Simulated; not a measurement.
# WGe2N4 bilayer, AB: gap against applied field, fitted and tested on a withheld row

System: WGe2N4 bilayer, AB, 8 N, 4 Ge and 2 W in the cell. Cell as run: a = 2.997, b = 2.997, c = 35.745 Å, angles 90.0, 90.0, 120.0°, 14 atoms. From the study “WGe2N4 bilayer (AB) in a perpendicular field”.

Method: plane-wave DFT, PBE-D3(BJ), built-in PAW; response to a field along the normal, atoms held. The program's warnings: vacuum below Fermi and xc potential rough in thin density. Semilocal functionals give gaps that are too small, and excitons are not included. The field series itself is without spin-orbit coupling. The outer anions sit over the metal atoms, one of several polytypes of such layers and not the lowest for every compound.

The smaller of the gaps on the path and on the k-mesh, counted as 0 under 0.03 eV.

Computed values, one withheld:

| applied field (V/Å) | gap (eV) |
| --- | --- |
| -0.3 | 0.8709 |
| -0.1 | ? |
| 0 | 1.4375 |
| 0.1 | 1.4490 |
| 0.5 | 0.6917 |

Q: What gap should the row at applied field = -0.1 V/Å hold? Fit a suitable law to the other rows.

**Law.** A field shifts band edges to first order where they sit on different layers and to second order through mixing, so the gap is fitted as a parabola in the field. In symbols, E_g = c0 + c1 F + c2 F², with gap in eV.

**Fit.** Least squares on 4 rows gives c0 = 1.4334, c1 = 0.613985 and c2 = -4.19632.

| applied field (V/Å) | computed | fit | computed − fit |
| --- | --- | --- | --- |
| -0.3 | 0.8709 | 0.87154 | -0.00064 |
| 0 | 1.4375 | 1.43340 | 0.00410 |
| 0.1 | 1.4490 | 1.45284 | -0.00384 |
| 0.5 | 0.6917 | 0.69131 | 0.00039 |

The linear term is 0.614 eV per V/Å and the quadratic one -4.2 eV per (V/Å)².

**Prediction.** At applied field = -0.1 V/Å the law predicts 1.33004 eV. The computed value is 1.2600 eV, 0.07004 below the prediction (5.3 % of it). The row lies between fitted rows, so this is an interpolation.

So the prediction fails: the law follows the fitted rows but not this one.

Wall times in the study that this comes from, which may hold more runs than are used here (PBE-D3(BJ), Ge2WN4, 14 atoms, k-mesh 18×18×1, cutoff 420 eV), all on 8 threads of Intel Xeon Platinum 8581C at 2.10GHz (Emerald Rapids), shared host:

| run | runs | wall time |
| --- | --- | --- |
| SCF, bands and DOS | 2 | 28 to 33 s each |
| SCF and bands | 3 | 14 to 17 s each |

[Hosts, paths, dates, database ids (printed as entryN), source tags and the programs' standing remarks are cut or masked in the printed files.]

[Maps of the electrostatic potential energy from the program leave out the sawtooth potential of an applied field or a dipole correction, so their vacuum need not be flat; planar profiles and work functions include it.]
